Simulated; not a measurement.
## Simulated STM of Fe monolayer on Ag(111), started antiferromagnetic

What would an STM show on Fe monolayer on Ag(111), started antiferromagnetic at several biases?

Method: plane-wave DFT, PBE, built-in PAW, in the first sound run; inputs show where later runs differ.

In doubt: warnings of the run leave room for a lower electronic state, so energies may not be the lowest and differences between runs may mislead.

**1. Starting point**

The cell holds 10 atoms: 8 Ag and 2 Fe. Cell: a = 5.784 Å, b = 2.892 Å, c = 26.318 Å, α = 90.0°, β = 90.0°, γ = 60.0°. Vacuum lies along c.

**2. Relaxing the slab**

The structure is relaxed first, because levels and dipoles at a surface follow the positions of the outer atoms.

Contents of input.yaml:

```yaml
crystal:
  lattice:
    - [5.7841334701, 0.0, 0.0]
    - [1.4460333675, 2.504603262, 0.0]
    - [0.0, 0.0, 26.3184253813]
  atoms:
    - { symbol: Ag, position: [0.33333333, 0.66666667, 0.3229676501] }
    - { symbol: Ag, position: [0.83333333, 0.66666667, 0.3229676501] }
    - { symbol: Ag, position: [0.0, 0.0, 0.4126904419] }
    - { symbol: Ag, position: [0.5, 0.0, 0.4126904419] }
    - { symbol: Ag, position: [0.16666667, 0.33333333, 0.5024132337] }
    - { symbol: Ag, position: [0.66666667, 0.33333333, 0.5024132337] }
    - { symbol: Ag, position: [0.33333333, 0.66666667, 0.5921360255] }
    - { symbol: Ag, position: [0.83333333, 0.66666667, 0.5921360255] }
    - { symbol: Fe, position: [0.0, 0.0, 0.6770323499], spin: 3.0 }
    - { symbol: Fe, position: [0.5, 0.0, 0.6770323499], spin: -3.0 }
magnetization:
  spin_polarized: true
kpoints:
  mp_grid: { grid: [6, 11, 1] }
hamiltonian:
  xc: pbe
scf:
  occupations: { method: fermi_dirac, width: 0.1 }
  convergence: { dr2_threshold: 1.0e-08 }
efield:
  axis: 3
  dipole_correction: true
  ramp_position: 0.97
  ramp_width: 0.06
relax:
  f_tol: 0.015
  max_steps: 90
  constraints: [{ sites: [0, 1, 2, 3] }]
output:
  write_potential: true
  write_density: true
  volumetric_format: npy
```

Started as:

```sh
$ dft run input.yaml --threads 4 --pin off --max-ram 12288MiB --backend cpu --events-out ev --progress --plain --runs-dir out
```

Numbers of over 12 decimals in the logs are rounded to 6 here.

Log:

```text
Warning: crystal.symmetry: narrowed to the stabiliser of the k-point mesh — unitary ops 2 → 1; excluded 1 operation that carries a point of the 6×11×1 mesh (shift [0, 0, 0]) off the mesh (the run samples exactly the mesh kpoints.mp_grid names, as under crystal.symmetry.detect: false, and its converged state has the mesh's symmetry, not the crystal's; ε∞, the Born charges and the force constants of a linear response (`dielectric:` by the response, `phonons.method: dfpt`) are averaged over those of the crystal's operations that the state keeps within a tolerance, where `mesh_tensors`, `unaveraged_element` or `gamma_mean_max_change_ev_ang2` stands beside them; [rest of the remark cut]
Engine: dft, aarch64-unknown-linux-gnu
Pseudopotentials: kind: paw
Pseudopotential: Ag, paw, valence charge 19, recommended cutoff 420 eV (normal), Ag.paw
Pseudopotential: Fe, paw, valence charge 16, recommended cutoff 420 eV (normal), Fe.paw
Functional definition: PBE
  parameter kappa = 0.804
  parameter beta = 0.066725
  exchange = pbe_x(kappa = kappa, mu = beta*pi^2/3)
  correlation = pbe_c(beta = beta)
Crystal: 10 atoms, lattice volume = 381.274 Å³
Basis set: ecut = 420 eV, 7467 PW (Γ), exchange–correlation on 80×40×360 points (8 copies of the dense FFT grid, shifted against one another)
Bands: 114, of which v1, the nominal top of the filled ones, is band 92 counted from 1 (91 counted from 0)
Symmetry: 1 space group operations
k-points: 34 of 66 (time reversal used)
Non-local potential: Ag, projectors of the file, l = 0: 3, l = 1: 2, l = 2: 2, l = 3: 1
Non-local potential: Fe, projectors of the file, l = 0: 3, l = 1: 2, l = 2: 3, l = 3: 1
PAW form: soft (Blöchl's): semilocal exchange-correlation on the pseudo side does not see the compensation charge
PAW one-centre angular grid: Ag, 590 points (default); XC on 64 Gauss nodes
PAW one-centre angular grid: Fe, 590 points (default); XC on 64 Gauss nodes
Initial density: superposition of atomic densities (neutral atoms: chi_scale 0, normalization atom)
Starting moments: Σ|m| = 6 μB on 2 of 10 sites
Initial wavefunctions: pseudopotential atomic-orbital guess
Functional: x = pbe(κ = 0.804, μ = 0.219515), c = pbe(β = 0.066725)
SCF iter   1: F=—  HF=-69682.625067 eV  |F-HF|=—  |Δ(HF+E_count)|=         —  Δρ=2.59e-2 (↑2.59e-2 ↓2.59e-2)  dr2=3.82e1  dr2_m=1.17e-1  M=-0.000 μB ∫|m|=6.108 μB  β_m=0.30  ethr=3.10e-3  p=0.000 e·Å  D=4.69e-9 V/Å  ΔV_dip=-0.00 eV  dr2_dipole=1.41e1  V_vac-E_F(+/−)=5.12/5.12 eV  ⟨swp⟩=6.2  Hψ=30498  notcnv=0  defer=416
Mixer restart at iter 1: flushing history
efield: sawtooth ramp at fractional position 0.9700 (set: `efield.ramp_position`, or a place that a band, a saddle search or an elastic batch's reference lends), width 0.0600; the density the first Hamiltonian is built on has a dipole p = 0.000 e·Å; the dipole correction subtracts the counter field D = 4.69e-9 V/Å, which shifts the + side's vacuum level by -0.00 eV against the − side's; the planar-averaged density in the ramp window peaks in size at 1.2e-5 e/Å³
preconditioner: auto → LDOS  [metal: Δε(μ)=0.014 eV  Ē_g=7.958 eV  σ=0.100 eV  W_gap=0.03  n_scr=72 (ndim 8)  ℏωp=19.4 eV  f_vac=0.519  D(μ)=9.10/eV (n_scr^D=42)]
spin=Collinear: LDOS preconditioning applied to the charge; magnetization (m = ρ↑ − ρ↓) channel mixes plain (no charge-response kernel on spin).
SCF iter   2: F=—  HF=-69680.826634 eV  |F-HF|=—  |Δ(HF+E_count)|=    1.80e0  Δρ=1.20e-2 (↑1.20e-2 ↓1.20e-2)  dr2=1.07e1  dr2_m=9.24e-2  M=-0.000 μB ∫|m|=6.227 μB  β_m=0.40  ethr=3.10e-3  p=-0.013 e·Å  D=-6.25e-3 V/Å  ΔV_dip=0.16 eV  dr2_dipole=4.13e0  V_vac-E_F(+/−)=4.99/4.82 eV  ⟨swp⟩=2.0  Hψ=13301  notcnv=0  defer=578
density mixer auto → msr1: a metal under ldos (density of states about μ 1.24 of a free-electron gas's, 72 screened modes)
SCF iter   3: F=—  HF=-69680.931645 eV  |F-HF|=—  |Δ(HF+E_count)|=   1.05e-1  Δρ=4.98e-3 (↑4.98e-3 ↓4.98e-3)  dr2=2.71e-1  dr2_m=4.86e-2  M=-0.000 μB ∫|m|=6.439 μB  β_m=0.44  ethr=3.10e-3  p=-0.026 e·Å  D=-1.22e-2 V/Å  ΔV_dip=0.32 eV  dr2_dipole=5.83e-3  V_vac-E_F(+/−)=4.78/4.46 eV  ⟨swp⟩=2.0  Hψ=9600  notcnv=0  defer=584
SCF iter   4: F=—  HF=-69681.117711 eV  |F-HF|=—  |Δ(HF+E_count)|=         —  Δρ=4.88e-3 (↑4.88e-3 ↓4.88e-3)  dr2=3.11e-1  dr2_m=6.81e-2  M=-0.000 μB ∫|m|=6.669 μB  β_m=0.44  ethr=1.47e-4  p=-0.020 e·Å  D=-9.71e-3 V/Å  ΔV_dip=0.26 eV  dr2_dipole=1.89e-1  V_vac-E_F(+/−)=4.65/4.39 eV  ⟨swp⟩=2.2  Hψ=12495  notcnv=0  defer=562
SCF iter   5: F=—  HF=-69681.134800 eV  |F-HF|=—  |Δ(HF+E_count)|=   1.71e-2  Δρ=2.53e-3 (↑2.53e-3 ↓2.53e-3)  dr2=8.29e-2  dr2_m=1.67e-2  M=-0.000 μB ∫|m|=6.645 μB  β_m=0.66  ethr=1.47e-4  p=-0.012 e·Å  D=-5.91e-3 V/Å  ΔV_dip=0.16 eV  dr2_dipole=5.00e-2  V_vac-E_F(+/−)=4.59/4.43 eV  ⟨swp⟩=1.5  Hψ=7808  notcnv=0  defer=562
SCF iter   6: F=—  HF=-69681.152861 eV  |F-HF|=—  |Δ(HF+E_count)|=   1.81e-2  Δρ=6.02e-4 (↑6.02e-4 ↓6.02e-4)  dr2=1.83e-3  dr2_m=6.51e-4  M=-0.000 μB ∫|m|=6.626 μB  β_m=0.83  ethr=4.51e-5  p=-0.001 e·Å  D=-6.79e-4 V/Å  ΔV_dip=0.02 eV  dr2_dipole=7.14e-4  V_vac-E_F(+/−)=4.47/4.46 eV  ⟨swp⟩=2.0  Hψ=10226  notcnv=0  defer=562
SCF iter   7: F=—  HF=-69681.156409 eV  |F-HF|=—  |Δ(HF+E_count)|=   3.55e-3  Δρ=5.44e-4 (↑5.44e-4 ↓5.43e-4)  dr2=2.83e-3  dr2_m=2.53e-4  M=0.000 μB ∫|m|=6.616 μB  β_m=0.83  ethr=9.97e-7  p=0.003 e·Å  D=1.27e-3 V/Å  ΔV_dip=-0.03 eV  dr2_dipole=3.98e-4  V_vac-E_F(+/−)=4.42/4.46 eV  ⟨swp⟩=2.6  Hψ=14223  notcnv=0  defer=562
SCF iter   8: F=—  HF=-69681.156626 eV  |F-HF|=—  |Δ(HF+E_count)|=   2.17e-4  Δρ=2.76e-4 (↑2.76e-4 ↓2.76e-4)  dr2=1.31e-3  dr2_m=8.40e-5  M=-0.000 μB ∫|m|=6.618 μB  β_m=0.87  ethr=9.97e-7  p=0.004 e·Å  D=1.88e-3 V/Å  ΔV_dip=-0.05 eV  dr2_dipole=5.54e-4  V_vac-E_F(+/−)=4.40/4.45 eV  ⟨swp⟩=2.0  Hψ=14010  notcnv=0  defer=562
SCF iter   9: F=—  HF=-69681.157068 eV  |F-HF|=—  |Δ(HF+E_count)|=   4.42e-4  Δρ=1.78e-4 (↑1.78e-4 ↓1.77e-4)  dr2=3.52e-4  dr2_m=3.90e-5  M=-0.000 μB ∫|m|=6.618 μB  β_m=0.83  ethr=7.10e-7  p=0.003 e·Å  D=1.52e-3 V/Å  ΔV_dip=-0.04 eV  dr2_dipole=3.90e-5  V_vac-E_F(+/−)=4.41/4.45 eV  ⟨swp⟩=2.0  Hψ=13934  notcnv=0  defer=562
SCF iter  10: F=—  HF=-69681.157063 eV  |F-HF|=—  |Δ(HF+E_count)|=   4.48e-6  Δρ=8.17e-5 (↑8.17e-5 ↓8.13e-5)  dr2=6.90e-5  dr2_m=8.08e-6  M=0.000 μB ∫|m|=6.617 μB  β_m=0.79  ethr=1.91e-7  p=0.003 e·Å  D=1.25e-3 V/Å  ΔV_dip=-0.03 eV  dr2_dipole=1.22e-5  V_vac-E_F(+/−)=4.42/4.45 eV  ⟨swp⟩=2.0  Hψ=14034  notcnv=0  defer=562
[...]
SCF iter   6: F=—  HF=-69681.184607 eV  |F-HF|=—  |Δ(HF+E_count)|=   1.35e-6  Δρ=1.28e-5 (↑1.26e-5 ↓1.28e-5)  dr2=7.47e-7  dr2_m=2.29e-7  M=0.000 μB ∫|m|=6.613 μB  β_m=0.85  ethr=4.52e-9  p=0.003 e·Å  D=1.40e-3 V/Å  ΔV_dip=-0.04 eV  dr2_dipole=1.64e-8  V_vac-E_F(+/−)=4.42/4.46 eV  ⟨swp⟩=2.0  Hψ=11739  notcnv=0  defer=550
SCF iter   7: F=—  HF=-69681.184608 eV  |F-HF|=—  |Δ(HF+E_count)|=   6.03e-7  Δρ=6.45e-6 (↑6.45e-6 ↓6.39e-6)  dr2=1.02e-6  dr2_m=8.15e-8  M=0.000 μB ∫|m|=6.613 μB  β_m=0.85  ethr=4.06e-10  p=0.003 e·Å  D=1.40e-3 V/Å  ΔV_dip=-0.04 eV  dr2_dipole=6.03e-7  V_vac-E_F(+/−)=4.42/4.46 eV  ⟨swp⟩=3.0  Hψ=14272  notcnv=0  defer=550
SCF iter   8: F=—  HF=-69681.184608 eV  |F-HF|=—  |Δ(HF+E_count)|=   3.18e-7  Δρ=4.09e-6 (↑4.05e-6 ↓4.09e-6)  dr2=1.12e-6  dr2_m=2.80e-8  M=0.000 μB ∫|m|=6.613 μB  β_m=0.92  ethr=4.06e-10  p=0.003 e·Å  D=1.39e-3 V/Å  ΔV_dip=-0.04 eV  dr2_dipole=6.56e-7  V_vac-E_F(+/−)=4.42/4.46 eV  ⟨swp⟩=2.0  Hψ=13518  notcnv=0  defer=550
SCF iter   9: F=—  HF=-69681.184608 eV  |F-HF|=—  |Δ(HF+E_count)|=   1.11e-7  Δρ=2.97e-6 (↑2.97e-6 ↓2.96e-6)  dr2=2.03e-7  dr2_m=8.43e-9  M=-0.000 μB ∫|m|=6.613 μB  β_m=0.90  ethr=4.06e-10  p=0.003 e·Å  D=1.39e-3 V/Å  ΔV_dip=-0.04 eV  dr2_dipole=8.18e-8  V_vac-E_F(+/−)=4.42/4.46 eV  ⟨swp⟩=2.1  Hψ=9192  notcnv=0  defer=550
SCF iter  10: F=—  HF=-69681.184608 eV  |F-HF|=—  |Δ(HF+E_count)|=   3.27e-8  Δρ=2.03e-6 (↑2.03e-6 ↓2.01e-6)  dr2=9.84e-8  dr2_m=2.13e-9  M=-0.000 μB ∫|m|=6.613 μB  β_m=0.79  ethr=1.11e-10  p=0.003 e·Å  D=1.38e-3 V/Å  ΔV_dip=-0.04 eV  dr2_dipole=3.43e-8  V_vac-E_F(+/−)=4.42/4.46 eV  ⟨swp⟩=2.0  Hψ=13795  notcnv=0  defer=550
SCF iter  11: F=—  HF=-69681.184608 eV  |F-HF|=—  |Δ(HF+E_count)|=   2.87e-9  Δρ=7.38e-7 (↑7.38e-7 ↓7.27e-7)  dr2=6.50e-9  dr2_m=8.15e-10  M=-0.000 μB ∫|m|=6.613 μB  β_m=0.89  ethr=5.35e-11  p=0.003 e·Å  D=1.38e-3 V/Å  ΔV_dip=-0.04 eV  dr2_dipole=2.53e-9  V_vac-E_F(+/−)=4.42/4.46 eV  ⟨swp⟩=2.0  Hψ=10288  notcnv=0  defer=550
SCF iter  12: F=-69681.184608 eV  HF=-69681.184608 eV  |F-HF|=9.39e-9  |Δ(HF+E_count)|=   4.83e-9  Δρ=9.57e-7 (↑8.31e-7 ↓9.57e-7)  dr2=9.48e-9  dr2_m=8.11e-10  M=0.000 μB ∫|m|=6.613 μB  ethr=3.53e-12  p=0.003 e·Å  D=1.38e-3 V/Å  ΔV_dip=-0.04 eV  dr2_dipole=1.63e-9  V_vac-E_F(+/−)=4.42/4.46 eV  ⟨swp⟩=5.8  Hψ=46076  notcnv=0
SCF 5 converged in 12 iterations: F = -69681.184608 eV  dr2 = 9.48e-9
relax step   5: F+E_penalty+E_count = -69681.18460831 eV  Δ(F+E_penalty+E_count) = -1.065e-4 eV  max|allowed force component| = 1.376e-3 eV/Å  Δτ_max = 0.0200 Å  (12 SCF iters, accepted)
NSCF: frozen V_eff on 34 k-points
the band table was solved once a step of the walk had ended and its energy, with any forces and stress, was formed, with the checks that follow a solve (39315 applications of the Hamiltonian). They found nothing against the state; the energy, forces and stress were not computed again (output.eigenvalues in the input reference)
WARN: The output density's exchange-correlation potential varies sharply where the density is thin. Do not read a vacuum level from v_tot or v_xc, or from such a field of the output density. On a cell that repeats whose density bears no net charge and no dipole along the vacuum's axis use v_es (v_loc + v_h of the components); under efield.dipole_correction with no amplitude use v_es + v_field, which holds any externa [...]
WARN: an SCF from ferromagnetic starting moments (0.00, 0.00, 0.00, 0.00, 0.00, 0.00, 0.00, 0.00, -3.03, -3.03 Bohr magnetons, atom by atom) was not made, by what the run has read of turns of its moments that order reads lower: the deck asks for what bars it, or types moments that do (magnetization.spin_polarized, in the input reference, names some of the keys), or the run goes by scf.lower_state_search: light, the default, which as a rule tries one only behind a close that has lost an order of both signs, or on which an open d or half-filled 4f shell of a PAW file has lost a moment that was set nearer to Hund's than to what is left; [rest of the remark cut]
SCF converged after 12 iterations
Magnetization: 0.0000 μB (92.0000 up, 92.0000 down)
Absolute magnetization: 6.6183 μB (∫|ρ↑−ρ↓|, with the PAW one-centre terms)
Spin contamination: 2.9744 ħ² per cell (⟨S²⟩ above its minimum at these occupations)
Per-site moments (μB) at R_I (Å): [(0.000377026, 1.192978), (-0.000377027, 1.192978), (0.00128338, 1.192978), (-0.00128337, 1.192978), (0.00171884, 1.192978), (-0.00171885, 1.192978), (-0.010278, 1.134795), (0.010278, 1.134795), (3.058981, 1.134795), (-3.058978, 1.134795)]
Free energy (F): -69681.184608 eV
Harris-Foulkes:  -69681.184608 eV  (|F-HF|=9.39e-9)
Internal energy: -69680.925287 eV  (E = F + TS)
E sigma→0 (E₀):  -69681.054948 eV
Entropy (-TS):   -0.259321 eV (-25.932 meV/atom)
Fermi energy:    4.872475 eV
Dipole field:    D = 0.001422 V/Å  (p = 0.002997 e·Å, saw-weighted, corrected)
Work function:   Φ+ = 4.4195 eV   Φ− = 4.4569 eV
Levels:          The Fermi level and band energies are counted from a zero that moves with the ramp; work functions are not
--- Per-component energies (eV) ---
  E_band       = -4635.601290
  E_kinetic    = 4900.912568
  E_local      = -317680.361880  (includes V_loc(G=0)·N_el)
  E_nonlocal   = 1093.088277
  E_hartree    = 156561.975472
  E_xc         = -1705.186324
  E_vxc        = -2169.697151  (∫ρ·V_xc dr)
  E_paw        = -33956.879814  (= ΣΔE_a)
  E_vpaw       = -3903.499782  (= ΣTr[D̂ρ^β])
  E_aug_tail   = 0.004288  (compensation charges beyond the density's cutoff)
  E_efield     = 0.000002  (sawtooth field / dipole correction)
  E_vefield    = 0.014788  (∫n·V_field dr)
  E_ewald      = 121105.522124
  E_smearing   = -0.259321  (= −TS)
  E_closure    = 0.000000  (closes the sum)
  Σ components = -69681.184608   (vs F -69681.184608, Δ=0.00e0)
--- Forces (eV/Å), atoms counted from 1 ---
  atom   1  Ag    -0.00113930     0.00174489    -0.16031333
  atom   2  Ag    -0.00113930     0.00174489    -0.16031335
  atom   3  Ag     0.00208478    -0.00241543     0.16058260
  atom   4  Ag     0.00208480    -0.00241542     0.16058268
  atom   5  Ag    -0.00025267     0.00019439    -0.00024899
  atom   6  Ag    -0.00025279     0.00019448    -0.00024936
  atom   7  Ag    -0.00092696     0.00059735    -0.00137370
  atom   8  Ag    -0.00092838     0.00059815    -0.00137569
  atom   9  Fe     0.00023710    -0.00012419     0.00134657
  atom  10  Fe     0.00023768    -0.00012468     0.00134509
  max |Σ_I F_I| component: 1.75e-5 eV/Å
--- Band table (eV; the first three rows and the last of 68) ---
  k-point 0 ↑: bands = [... 88 lower, 2.8100, 3.9277, 4.1772, 4.5753, 4.8593, 5.0233, 5.2176, 5.5932, ... 18 higher]
  k-point 1 ↑: bands = [... 88 lower, 2.7187, 4.0593, 4.2211, 4.5669, 4.9046, 5.0313, 5.1808, 5.3602, ... 18 higher]
  k-point 2 ↑: bands = [... 88 lower, 3.2953, 3.9856, 4.5076, 4.6726, 4.7936, 4.9560, 5.2511, 5.5420, ... 18 higher]
  k-point 33 ↓: bands = [... 88 lower, 4.2812, 4.6121, 5.1456, 5.2741, 5.3799, 5.6315, 6.3768, 6.6023, ... 18 higher]
--- Relaxed structure (5 steps of the walk, 5 accepted, 0 SCFs on fresh bases) ---
  F+E_penalty+E_count = -69681.18460831 eV   max|allowed force component| = 1.376e-3 eV/Å
  atoms:
    - { symbol: Ag, position: [0.33333333, 0.66666667, 0.3229676501] }
    - { symbol: Ag, position: [0.833333, 0.66666667, 0.3229676501] }
    - { symbol: Ag, position: [0.0, 0.0, 0.412690] }
    - { symbol: Ag, position: [0.500000, 0, 0.412690] }
    - { symbol: Ag, position: [0.165622, 0.335623, 0.504599] }
    - { symbol: Ag, position: [0.665622, 0.335623, 0.504599] }
    - { symbol: Ag, position: [0.329994, 0.672133, 0.596923] }
    - { symbol: Ag, position: [0.829994, 0.672133, 0.596923] }
    - { symbol: Fe, position: [-0.017403, 0.020047, 0.681006] }
    - { symbol: Fe, position: [0.482597, 0.020047, 0.681006] }
```

Wall time 12 min (4 threads of Arm Neoverse V1, shared host); peak memory 2.5 GiB; 47 min of CPU time.

Step by step:

```
step  energy less that of the first step (eV)  largest force component (eV/Å)
   1                                   0.0000                          0.2687
   2                                  -0.0208                          0.1155
   3                                  -0.0271                          0.0114
   4                                  -0.0274                          0.0056
   5                                  -0.0275                          0.0014
```

The atoms that moved most (Å):

```
atom      dx     dy     dz  length
Fe10  -0.072  0.050  0.105   0.136
 Fe9  -0.072  0.050  0.105   0.136
 Ag8  -0.011  0.014  0.126   0.127
 Ag7  -0.011  0.014  0.126   0.127
 Ag6  -0.003  0.006  0.058   0.058
 Ag5  -0.003  0.006  0.058   0.058
```

Numbers from this step:

| Item | Value |
| --- | --- |
| energy at zero smearing | -69681.0549 eV |
| work function, upper face | 4.419 eV |
| work function, lower face | 4.457 eV |
| dipole along the normal | 0.002997 e·Å |
| step between the vacuum levels | -0.03740 eV |

Site moment by atom:

```
atom  site moment (μB)
 Ag1              0.00
 Ag2              0.00
 Ag3              0.00
 Ag4              0.00
 Ag5              0.00
 Ag6              0.00
 Ag7             -0.01
 Ag8              0.01
 Fe9              3.06
Fe10             -3.06
```

The relaxation took 5 steps and lowered the energy by 0.028 eV; the largest force on the free atoms ends at 0.0014 eV/Å.

The work function of the upper face is 4.42 eV.

[end of part 1 of 4]

[Logs are printed without paths, hosts, clocks, repeated set-up lines and the standing remarks that a program may print on its own settings, such as how far it seeks lower states.]

[Hosts, paths, dates, database ids (printed as entryN), source tags and the programs' standing remarks are cut or masked in the printed files.]
